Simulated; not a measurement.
## Au(100) + 3 layers Cr(100) / 5.0 Å vacuum / Au(100): current against voltage

Aim: the current through Au(100) + 3 layers Cr(100) / 5.0 Å vacuum / Au(100) against voltage, with the density solved under bias.

Program: an electronic-structure code. Level of theory: plane-wave DFT, PBE, PAW files; density and current solved under bias between two reservoirs (Landauer), atoms on ideal sites; PAW set soft_1. Results are calculated unless marked as measured.

## 1. Starting point

The cell holds 27 atoms: 24 Au and 3 Cr. Its edges and angles: a = 2.884 Å, b = 2.884 Å, c = 68.486 Å, α = 90.0°, β = 90.0°, γ = 90.0°. It derives from Au and Cr. Regions: left lead, 15 atoms (12 Au and 3 Cr); right lead, 12 atoms (12 Au). Vacuum lies along c.

## 2. Current against voltage

The density is solved on a 7×7 mesh with one point along the slab's normal, since vacuum closes the cell; the transmission takes a finer 14×14 mesh, because tunnelling weighs small parts of the zone. The current is taken at 300 K, and the energy step of 0.036 eV resolves that Fermi function; the density is filled with the wider smearing of 0.1 eV, which the coarser mesh needs. The outer part of each lead acts as a reservoir. Both signs of the bias are run because the two electrodes differ.

File input.yaml:

```yaml
crystal:
  lattice:
    - [2.8837582304, 0.0, 0.0]
    - [0.0, 2.8837582304, 0.0]
    - [0.0, 0.0, 68.4855419502]
  atoms:
    - { symbol: Au, position: [0.0, 0.0, 0.1022113544] }
    - { symbol: Au, position: [0.5, 0.5, 0.131985887] }
    - { symbol: Au, position: [0.0, 0.0, 0.1617604196] }
    - { symbol: Au, position: [0.5, 0.5, 0.1915349521] }
    - { symbol: Au, position: [0.0, 0.0, 0.2213094847] }
    - { symbol: Au, position: [0.5, 0.5, 0.2510840173] }
    - { symbol: Au, position: [0.0, 0.0, 0.2808585499] }
    - { symbol: Au, position: [0.5, 0.5, 0.3106330825] }
    - { symbol: Au, position: [0.0, 0.0, 0.340407615] }
    - { symbol: Au, position: [0.5, 0.5, 0.3701821476] }
    - { symbol: Au, position: [0.0, 0.0, 0.3999566802] }
    - { symbol: Au, position: [0.5, 0.5, 0.4297312128] }
    - { symbol: Cr, position: [0.0, 0.0, 0.4551469186] }
    - { symbol: Cr, position: [0.5, 0.5, 0.4762037978] }
    - { symbol: Cr, position: [0.0, 0.0, 0.4972606769] }
    - { symbol: Au, position: [0.0, 0.0, 0.5702687872] }
    - { symbol: Au, position: [0.5, 0.5, 0.6000433198] }
    - { symbol: Au, position: [0.0, 0.0, 0.6298178524] }
    - { symbol: Au, position: [0.5, 0.5, 0.659592385] }
    - { symbol: Au, position: [0.0, 0.0, 0.6893669175] }
    - { symbol: Au, position: [0.5, 0.5, 0.7191414501] }
    - { symbol: Au, position: [0.0, 0.0, 0.7489159827] }
    - { symbol: Au, position: [0.5, 0.5, 0.7786905153] }
    - { symbol: Au, position: [0.0, 0.0, 0.8084650479] }
    - { symbol: Au, position: [0.5, 0.5, 0.8382395804] }
    - { symbol: Au, position: [0.0, 0.0, 0.868014113] }
    - { symbol: Au, position: [0.5, 0.5, 0.8977886456] }
kpoints:
  mp_grid: { grid: [7, 7, 1] }
hamiltonian:
  xc: pbe
  pseudopotentials: { kind: paw, paw: { folder: soft_1 } }
scf:
  occupations: { method: fermi_dirac, width: 0.1 }
  max_iter: 80
output:
  current_voltage:
    leads: [[5, 7], [20, 22]]
    bias: [0.5, -0.5, 1.0, -1.0]
    kmesh: [14, 14]
    de: 0.036
    electrode_ends: [14, 15]
  write_potential: true
  write_density: true
  volumetric_format: npy
  elf: true
```

Run with:

```bash
$ dft run input.yaml --threads 4 --pin off --max-ram 15360MiB --backend cpu --events-out ev --progress --plain --runs-dir out
```

Numbers of over 12 decimals in the logs are rounded to 6 here.

Output:

```text
Engine: dft, aarch64-unknown-linux-gnu
Pseudopotentials: kind: paw
Pseudopotential: Au, paw, valence charge 19, recommended cutoff 420 eV (normal), soft_1/Au.paw
Pseudopotential: Cr, paw, valence charge 14, recommended cutoff 420 eV (normal), soft_1/Cr.paw
Functional definition: PBE
  parameter kappa = 0.804
  parameter beta = 0.066725
  exchange = pbe_x(kappa = kappa, mu = beta*pi^2/3)
  correlation = pbe_c(beta = beta)
Crystal: 27 atoms, lattice volume = 569.530 Å³
Basis set: ecut = 420 eV, 11081 PW (Γ)
Bands: 299, of which v1, the nominal top of the filled ones, is band 249 counted from 1 (248 counted from 0)
Symmetry: 8 space group operations
Space group: P4mm (ITA 99), of the structure as read, at distance tolerance 8.3e-5 Å
k-points: 10 of 49
Non-local potential: Au, projectors of the file, l = 0: 3, l = 1: 2, l = 2: 2, l = 3: 1
Non-local potential: Cr, projectors of the file, l = 0: 3, l = 1: 2, l = 2: 3, l = 3: 1
PAW form: soft (Blöchl's): semilocal exchange-correlation on the pseudo side does not see the compensation charge
PAW one-centre angular grid: Au, 590 points (default); XC on 64 Gauss nodes
PAW one-centre angular grid: Cr, 590 points (default); XC on 64 Gauss nodes
Initial wavefunctions: pseudopotential atomic-orbital guess
Functional: x = pbe(κ = 0.804, μ = 0.219515), c = pbe(β = 0.066725)
SCF iter   1: F=—  HF=-325771.816515 eV  |F-HF|=—  |Δ(HF+E_count)|=         —  Δρ=7.49e-2  dr2=7.30e2  ethr=3.10e-3  ⟨swp⟩=5.7  Hψ=10706  notcnv=0  defer=122
preconditioner: auto → LDOS  [metal: Δε(μ)=0.031 eV  Ē_g=8.334 eV  σ=0.100 eV  W_gap=0.08  n_scr=190 (ndim 8)  ℏωp=26.1 eV  f_vac=0.200  D(μ)=15.41/eV (n_scr^D=84)  β→1.0]
SCF iter   2: F=—  HF=-325775.565646 eV  |F-HF|=—  |Δ(HF+E_count)|=    3.75e0  Δρ=1.29e-1  dr2=1.80e2  ethr=3.10e-3  ⟨swp⟩=3.9  Hψ=8055  notcnv=0  defer=273
SCF iter   3: F=—  HF=-325758.647772 eV  |F-HF|=—  |Δ(HF+E_count)|=    1.69e1  Δρ=2.68e-2  dr2=6.47e1  ethr=3.10e-3  ⟨swp⟩=3.0  Hψ=6576  notcnv=0  defer=272
SCF iter   4: F=—  HF=-325758.626752 eV  |F-HF|=—  |Δ(HF+E_count)|=   2.10e-2  Δρ=2.91e-2  dr2=6.70e1  ethr=3.10e-3  ⟨swp⟩=2.0  Hψ=3083  notcnv=0  defer=272
SCF iter   5: F=—  HF=-325758.435916 eV  |F-HF|=—  |Δ(HF+E_count)|=   1.91e-1  Δρ=2.18e-2  dr2=4.91e1  ethr=3.10e-3  ⟨swp⟩=2.0  Hψ=3339  notcnv=0  defer=272
SCF iter   6: F=—  HF=-325758.478300 eV  |F-HF|=—  |Δ(HF+E_count)|=   4.24e-2  Δρ=2.42e-2  dr2=6.67e1  ethr=3.10e-3  ⟨swp⟩=1.2  Hψ=2851  notcnv=0  defer=272
SCF iter   7: F=—  HF=-325758.475259 eV  |F-HF|=—  |Δ(HF+E_count)|=   3.04e-3  Δρ=2.36e-2  dr2=6.27e1  ethr=3.10e-3  ⟨swp⟩=1.0  Hψ=2794  notcnv=0  defer=272
SCF iter   8: F=—  HF=-325758.320025 eV  |F-HF|=—  |Δ(HF+E_count)|=   1.55e-1  Δρ=1.57e-2  dr2=2.41e1  ethr=3.10e-3  ⟨swp⟩=1.2  Hψ=2721  notcnv=0  defer=272
SCF iter   9: F=—  HF=-325758.198068 eV  |F-HF|=—  |Δ(HF+E_count)|=   1.22e-1  Δρ=6.15e-3  dr2=3.89e0  ethr=3.10e-3  ⟨swp⟩=2.2  Hψ=3745  notcnv=0  defer=258
SCF iter  10: F=—  HF=-325758.169221 eV  |F-HF|=—  |Δ(HF+E_count)|=   2.88e-2  Δρ=1.72e-3  dr2=1.13e-1  ethr=7.81e-4  ⟨swp⟩=2.0  Hψ=3819  notcnv=0  defer=258
SCF iter  11: F=—  HF=-325758.169131 eV  |F-HF|=—  |Δ(HF+E_count)|=   9.03e-5  Δρ=6.77e-4  dr2=3.76e-3  ethr=2.27e-5  ⟨swp⟩=2.0  Hψ=3634  notcnv=0  defer=258
SCF iter  12: F=—  HF=-325758.169200 eV  |F-HF|=—  |Δ(HF+E_count)|=   6.98e-5  Δρ=1.20e-4  dr2=3.57e-4  ethr=7.54e-7  ⟨swp⟩=2.2  Hψ=4284  notcnv=0  defer=258
SCF iter  13: F=—  HF=-325758.169370 eV  |F-HF|=—  |Δ(HF+E_count)|=   1.69e-4  Δρ=8.41e-5  dr2=7.39e-5  ethr=7.18e-8  ⟨swp⟩=2.1  Hψ=3853  notcnv=0  defer=258
SCF iter  14: F=—  HF=-325758.168739 eV  |F-HF|=—  |Δ(HF+E_count)|=   6.31e-4  Δρ=3.60e-5  dr2=2.92e-5  ethr=1.48e-8  ⟨swp⟩=2.2  Hψ=4079  notcnv=0  defer=258
SCF iter  15: F=—  HF=-325758.168742 eV  |F-HF|=—  |Δ(HF+E_count)|=   3.32e-6  Δρ=1.36e-5  dr2=2.62e-6  ethr=5.86e-9  ⟨swp⟩=2.0  Hψ=3438  notcnv=0  defer=258
[...]
SCF iter  19: F=-325758.168743 eV  HF=-325758.168743 eV  |F-HF|=2.27e-9  |Δ(HF+E_count)|=   2.97e-9  Δρ=4.89e-7  dr2=3.61e-9  ethr=2.01e-11  ⟨swp⟩=12.9  Hψ=11778  notcnv=0
SCF 1 converged in 19 iterations: F = -325758.168743 eV  dr2 = 3.61e-9
[...]
bias +0 V, iteration  1: dr2 2.86e-1 eV, mean Fermi level 14.8694 eV
bias +0 V, iteration  2: dr2 8.81e-3 eV, mean Fermi level 14.8707 eV
bias +0 V, iteration  3: dr2 1.78e-3 eV, mean Fermi level 14.8732 eV
bias +0 V, iteration  4: dr2 2.09e-4 eV, mean Fermi level 14.8740 eV
bias +0 V, iteration  5: dr2 1.69e-5 eV, mean Fermi level 14.8740 eV
bias +0 V, iteration  6: dr2 1.05e-6 eV, mean Fermi level 14.8741 eV
bias +0 V, iteration  7: dr2 1.79e-7 eV, mean Fermi level 14.8742 eV
bias +0 V, iteration  8: dr2 2.34e-8 eV, mean Fermi level 14.8742 eV
bias +0.5 V, iteration  1: dr2 8.18e1 eV, mean Fermi level 14.7532 eV
bias +0.5 V, iteration  2: dr2 1.54e1 eV, mean Fermi level 14.8166 eV
bias +0.5 V, iteration  3: dr2 2.08e-1 eV, mean Fermi level 14.8556 eV
bias +0.5 V, iteration  4: dr2 4.62e-3 eV, mean Fermi level 14.8600 eV
bias +0.5 V, iteration  5: dr2 1.25e-3 eV, mean Fermi level 14.8602 eV
bias +0.5 V, iteration  6: dr2 1.65e-3 eV, mean Fermi level 14.8595 eV
[...]
bias -1 V, iteration  5: dr2 1.29e-4 eV, mean Fermi level 14.9069 eV
bias -1 V, iteration  6: dr2 8.43e-6 eV, mean Fermi level 14.9070 eV
bias -1 V, iteration  7: dr2 2.83e-7 eV, mean Fermi level 14.9070 eV
bias -1 V, iteration  8: dr2 2.19e-7 eV, mean Fermi level 14.9070 eV
bias -1 V, iteration  9: dr2 1.17e-8 eV, mean Fermi level 14.9070 eV
transmission: 141 of 1404 steps passed
transmission: 285 of 1404 steps passed
[...]
transmission: 1440 of 1440 steps passed
WARN: The output density's exchange-correlation potential varies sharply where the density is thin. Do not read a vacuum level from v_tot or v_xc, or from such a field of the output density. On a cell that repeats whose density bears no net charge and no dipole along the vacuum's axis use v_es (v_loc + v_h of the components); under efield.dipole_correction with no amplitude use v_es + v_field, which holds any externa [...]
SCF converged after 19 iterations
Free energy (F): -325758.168743 eV
Harris-Foulkes:  -325758.168743 eV  (|F-HF|=2.27e-9)
Internal energy: -325757.764986 eV  (E = F + TS)
E sigma→0 (E₀):  -325757.966864 eV
Entropy (-TS):   -0.403756 eV (-14.954 meV/atom)
Fermi energy:    14.861758 eV
--- Per-component energies (eV) ---
  E_band       = -8189.546687
  E_kinetic    = 14781.876766
  E_local      = -816026.276647  (includes V_loc(G=0)·N_el)
  E_nonlocal   = 2481.853060
  E_hartree    = 403805.735954
  E_xc         = -5514.662931
  E_vxc        = -6717.535354  (∫ρ·V_xc dr)
  E_paw        = -237216.704650  (= ΣΔE_a)
  E_vpaw       = -10320.998450  (= ΣTr[D̂ρ^β])
  E_aug_tail   = 0.043185  (compensation charges beyond the density's cutoff)
  E_ewald      = 311930.370276
  E_smearing   = -0.403756  (= −TS)
  E_closure    = -0.000000  (closes the sum)
  Σ components = -325758.168743   (vs F -325758.168743, Δ=0.00e0)
--- Band table (eV; the first three rows and the last of 10) ---
  k-point 0: bands = [... 245 lower, 13.1678, 13.2069, 13.2069, 13.2403, 13.2403, 13.3807, 13.4664, 13.6664, ... 46 higher]
  k-point 1: bands = [... 245 lower, 13.2003, 13.2088, 13.2113, 13.3687, 13.8418, 13.9433, 14.0584, 14.1146, ... 46 higher]
  k-point 2: bands = [... 245 lower, 13.3826, 13.6061, 13.7518, 13.7793, 13.9403, 14.2895, 14.4160, 14.5476, ... 46 higher]
  k-point 9: bands = [... 245 lower, 16.1616, 16.1746, 16.2891, 16.4610, 16.6232, 16.8862, 16.9789, 16.9990, ... 46 higher]
--- Current–voltage curve ---
  leads      : [5, 7] from 7.00 to 29.43 and [20, 22] from 39.06 to 61.49 Å, reservoirs outside 21.27 and 47.21
  electrodes : end at 34.06 and 39.06 Å
  density    : 317 bands, filled at a thermal energy of 1.000e-1 eV; current at 300 K
  bias (V)   current (A)   every other point   every other energy   edges, levels   drop (V)   electrons moved   misfit (meV)   iterations
        +0      0.0000e0            0.0000e0             0.0000e0        0.0000e0     +0.000            0.00e0          185.4   8
      +0.5     3.6797e-6           3.0666e-6            3.6822e-6      1.0629e-11     +0.467           6.08e-3          185.9   11
      -0.5    -3.3381e-6          -3.3140e-6           -3.3304e-6      2.7458e-12     -0.465          -6.32e-3          181.8   9
        +1     6.2236e-6           5.7428e-6            6.2184e-6      1.7224e-11     +0.936           1.42e-2          187.3   11
        -1    -6.4218e-6          -6.2700e-6           -6.4640e-6      4.9951e-11     -0.930          -1.25e-2          174.5   9
  At 0 V the conductance is 9.6998e-6 S, 1.1664e14 S/m².
```

Elapsed: 24 min, on 4 threads of Arm Neoverse V1, shared host; peak memory 4.6 GiB.

This run has no spin polarisation, although Cr can carry a moment.

Numbers from this step:

```
free energy                               : -325758.1687 eV
energy at zero smearing                   : -325757.9669 eV
Fermi energy                              : 14.86 eV
conductance at 0 V                        : 1.17e14 S/m²
conductance at 0 V per cell               : 0.1252 G₀
current at 0.5 V                          : 3.68e-6 A
voltage drop at 0.5 V                     : 0.4668 V
current at -0.5 V                         : -3.34e-6 A
voltage drop at -0.5 V                    : -0.4652 V
current at 1 V                            : 6.22e-6 A
voltage drop at 1 V                       : 0.9363 V
current at -1 V                           : -6.42e-6 A
voltage drop at -1 V                      : -0.9298 V
cell area                                 : 8.316 Å²
I/V at the lowest positive bias, per cell : 0.09498 G₀
```

Cell area 8.316 Å². Table of current through one cell, I by bias:

```
bias (V)  current through one cell, I (μA)
  -1.000                             -6.42
  -0.500                             -3.34
   0.000                                 0
   0.500                              3.68
   1.000                              6.22
```

Curves for up to five of the biases; the window between the two Fermi levels is ±V/2. Transmission per spin, zone mean against energy, zero at the mean Fermi level; read off at these points:

```
energy (eV)     0 V   0.5 V  -0.5 V     1 V    -1 V
     -0.792       -       -       -  0.0135  0.0492
     -0.720       -       -       -  0.0161  0.0490
     -0.648       -       -       -  0.0349  0.0493
     -0.612       -       -       -  0.0350  0.0527
     -0.540       -  0.0901  0.0553  0.0327  0.0742
     -0.468       -  0.0430  0.0533  0.0295   0.105
     -0.396       -  0.0414  0.0635  0.0496   0.126
     -0.360       -  0.0371  0.0802  0.0525   0.111
     -0.288  0.0635  0.0451   0.112  0.0813   0.107
     -0.216  0.0594  0.0550   0.106  0.0478  0.0586
     -0.144  0.0957  0.0863   0.121  0.0521  0.0593
     -0.108   0.116  0.0728   0.115  0.0381  0.0628
     -0.036   0.119  0.0636  0.0893  0.0542  0.0643
      0.000   0.118  0.0655  0.0614  0.0544  0.0606
      0.036   0.148  0.0840  0.0593  0.0808  0.0953
      0.108   0.112   0.137  0.0651  0.0785  0.0564
      0.144   0.124   0.136  0.0695  0.0710  0.0743
      0.216  0.0676   0.130  0.0605  0.0703  0.0869
      0.288  0.0633   0.132  0.0588   0.123  0.0949
      0.360       -   0.126   0.100   0.149   0.103
      0.396       -   0.113  0.0880   0.144   0.104
      0.468       -  0.0657   0.116   0.135   0.101
      0.540       -  0.0703  0.0787   0.125  0.0470
      0.612       -       -       -   0.158  0.0358
      0.648       -       -       -  0.0818  0.0323
      0.720       -       -       -  0.0665  0.0359
      0.792       -       -       -  0.0782  0.0527
```

The open channels of the leads at 0 V, zone mean by energy, zero at the Fermi level:

```
energy (eV)  channels left  channels right
     -0.288          0.883           0.883
     -0.252          0.862           0.862
     -0.216          0.862           0.862
     -0.180          0.883           0.883
     -0.144          0.903           0.903
     -0.108          0.903           0.903
     -0.072          0.903           0.903
     -0.036          0.903           0.903
      0.000          0.944           0.944
      0.036          0.944           0.944
      0.072          0.944           0.944
      0.108          0.944           0.944
      0.144          0.944           0.944
      0.180          0.944           0.944
      0.216          0.964           0.944
      0.252          0.944           0.944
      0.288          0.985           0.985
```

The Hartree potential energy less that at 0 V, planar mean by z:

```
z (Å)  0.5 V (eV)  -0.5 V (eV)  1 V (eV)  -1 V (eV)
    0     -0.0169       0.0121   -0.0343     0.0287
    5       0.206       -0.208     0.408     -0.414
   10       0.235       -0.232     0.467     -0.463
   15       0.229       -0.227     0.456     -0.456
   20       0.221       -0.217     0.442     -0.437
   25       0.223       -0.220     0.445     -0.444
   30       0.227       -0.225     0.450     -0.452
   35       0.155       -0.165     0.348     -0.327
   40      -0.242        0.236    -0.486      0.467
   45      -0.246        0.246    -0.494      0.488
   50      -0.244        0.250    -0.493      0.497
   55      -0.255        0.257    -0.515      0.518
   60      -0.258        0.264    -0.521      0.530
   65      -0.174        0.171    -0.346      0.347
```

Electrostatic potential energy in the ca plane at fractional y = 0.000, with atoms of Au and Cr within 0.2 Å of it. With pseudopotentials it is smooth inside the atoms' cores, unlike the true potential.

Values in eV, 5 rows by 16 columns, each cell a mean:
```
 -9 -28  11  17  -6 -30   8  16  -8 -13  14 -10 -11  15  19  17
 10   2  16  16  12   1  15  15  10   7  15   9   8  17  19  19
 16  14  16  15  16  14  16  15  15  15  16  15  15  18  19  19
  4 -10  15  17   6 -12  13  16   4  -1  15   2   0  17  19  18
-13 -31  10  18  -9 -32   6  16  -9 -14  13 -11 -12  15  19  17
```
Columns run along c (16.0 Å, from fractional 0.33 to 0.56 of the cell; values clipped at the 3rd and 97th percentile), rows up along a (2.9 Å). Atoms in or near the plane, at fractional coordinates: Au at (0.34, 0.00), Au at (0.40, 0.00), Cr at (0.46, 0.00), Cr at (0.50, 0.00).

Valence density in the ca plane at fractional y = 0.000, with atoms of Au and Cr within 0.2 Å of it. It is the smooth field of the valence electrons, not physical close to the nuclei.

Ten steps, logarithmic in the rise over the least value, from '0' (0 e/Å³) to '9' (18 e/Å³), each cell a mean:
```
36898521111258986311112699732236996200000002
24676421111236764211112366422224664100000001
12343211111123432111111222221122221100000000
11222111111111221111221111211112111000000000
12222111111112222111211112221122211000000000
23555311111134553211111244321123442100000001
25787521111247875311112578622225785200000001
36898631101268997311112799732237997300000002
```
Columns run along c (16.0 Å, from fractional 0.33 to 0.56 of the cell), rows up along a (2.9 Å). Atoms in or near the plane, at fractional coordinates: Au at (0.34, 0.00), Au at (0.40, 0.00), Cr at (0.46, 0.00), Cr at (0.50, 0.00).

ELF in the ca plane at fractional y = 0.000, with atoms of Au and Cr within 0.2 Å of it. It is the smooth field of the valence electrons, not physical close to the nuclei.

Values, 5 rows by 16 columns, each cell a mean:
```
0.41 0.57 0.24 0.15 0.38 0.58 0.27 0.16 0.36 0.51 0.32 0.43 0.46 0.04 0.03 0.21
0.26 0.33 0.20 0.19 0.24 0.34 0.21 0.22 0.18 0.25 0.43 0.28 0.18 0.14 0.03 0.15
0.20 0.22 0.20 0.20 0.20 0.22 0.20 0.23 0.25 0.40 0.42 0.41 0.29 0.21 0.03 0.12
0.30 0.41 0.21 0.18 0.28 0.42 0.23 0.21 0.20 0.27 0.41 0.28 0.23 0.09 0.03 0.17
0.44 0.64 0.25 0.14 0.41 0.65 0.29 0.14 0.42 0.60 0.28 0.50 0.54 0.04 0.03 0.22
```
Columns run along c (16.0 Å, from fractional 0.33 to 0.56 of the cell), rows up along a (2.9 Å). Atoms in or near the plane, at fractional coordinates: Au at (0.34, 0.00), Au at (0.40, 0.00), Cr at (0.46, 0.00), Cr at (0.50, 0.00).

The biased cycles converged, and the potential of a lead differs from one period to the next by at most 187 meV, more than the few hundredths of an eV wanted.

By hand: at 1 V the transmission averages 0.0808 per spin between −V/2 and V/2, so I ≈ G0 T V = 7.748×10⁻⁵ S × 0.0808 × 1 V = 6.3e-6 A, against 6.2e-6 A from the program's sum.

## 3. Slope of the curve

This step: plane-wave DFT, PBE, PAW files; density and current solved under bias between two reservoirs (Landauer), differences of the sweep; PAW set soft_1.

dI/dV by differences against bias:

```
bias (V)  dI/dV by differences (G0 a cell)
  -0.750                            0.0796
  -0.250                            0.0862
   0.250                            0.0950
   0.750                            0.0657
```

Rectification, by row:

```
|V| (V)  I(+V) / |I(-V)|
    0.5            1.102
      1           0.9691
```

## 4. Results

```json
{
 "conductance at 0 V": "1.2e14 S/m²",
 "current density at -1 V": "-7.72e13 A/m²",
 "current density at -0.5 V": "-4.01e13 A/m²",
 "current density at 0.5 V": "4.42e13 A/m²",
 "current density at 1 V": "7.48e13 A/m²",
 "voltage drop at 1 V": "0.936 V"
}
```

What this shows: The junction passes 7.5e13 A/m² at 1 V and has a conductance of 1.2e14 S/m² at 0 V. With 0.13 G0 per surface cell the junction lies between tunnelling and contact. 93.6 % of the bias falls between the cuts in the two leads at 1 V, the rest at the reservoirs. From 0.5 to 1 V in size, I/V changes by a factor of 0.85 on the positive branch (sublinear) and 0.96 on the negative one (near linear). The conductance at 0 V is 1.3 times I/V at 0.5 V: the 0 V transmission averaged over the window of ±0.25 eV, 0.11, gives about that, though the curve under bias need not be the same point by point. At ±1 V the two directions differ by 3.2 % (9.2 % on the half mesh), too little to show a rectification. The leads' potential fails to repeat by up to 187 meV, more than the few hundredths of an eV wanted. On every other k-point the current differs by up to 17 % (at 0.5 V), so the mesh isn't converged. Spin-orbit coupling is left out, which matters for Au. The runs have no spin polarisation, although Cr can order magnetically, which would change the channels.

[Logs are printed without paths, hosts, clocks, repeated set-up lines and the standing remarks that a program may print on its own settings, such as how far it seeks lower states.]

[Hosts, paths, dates, database ids (printed as entryN), source tags and the programs' standing remarks are cut or masked in the printed files.]
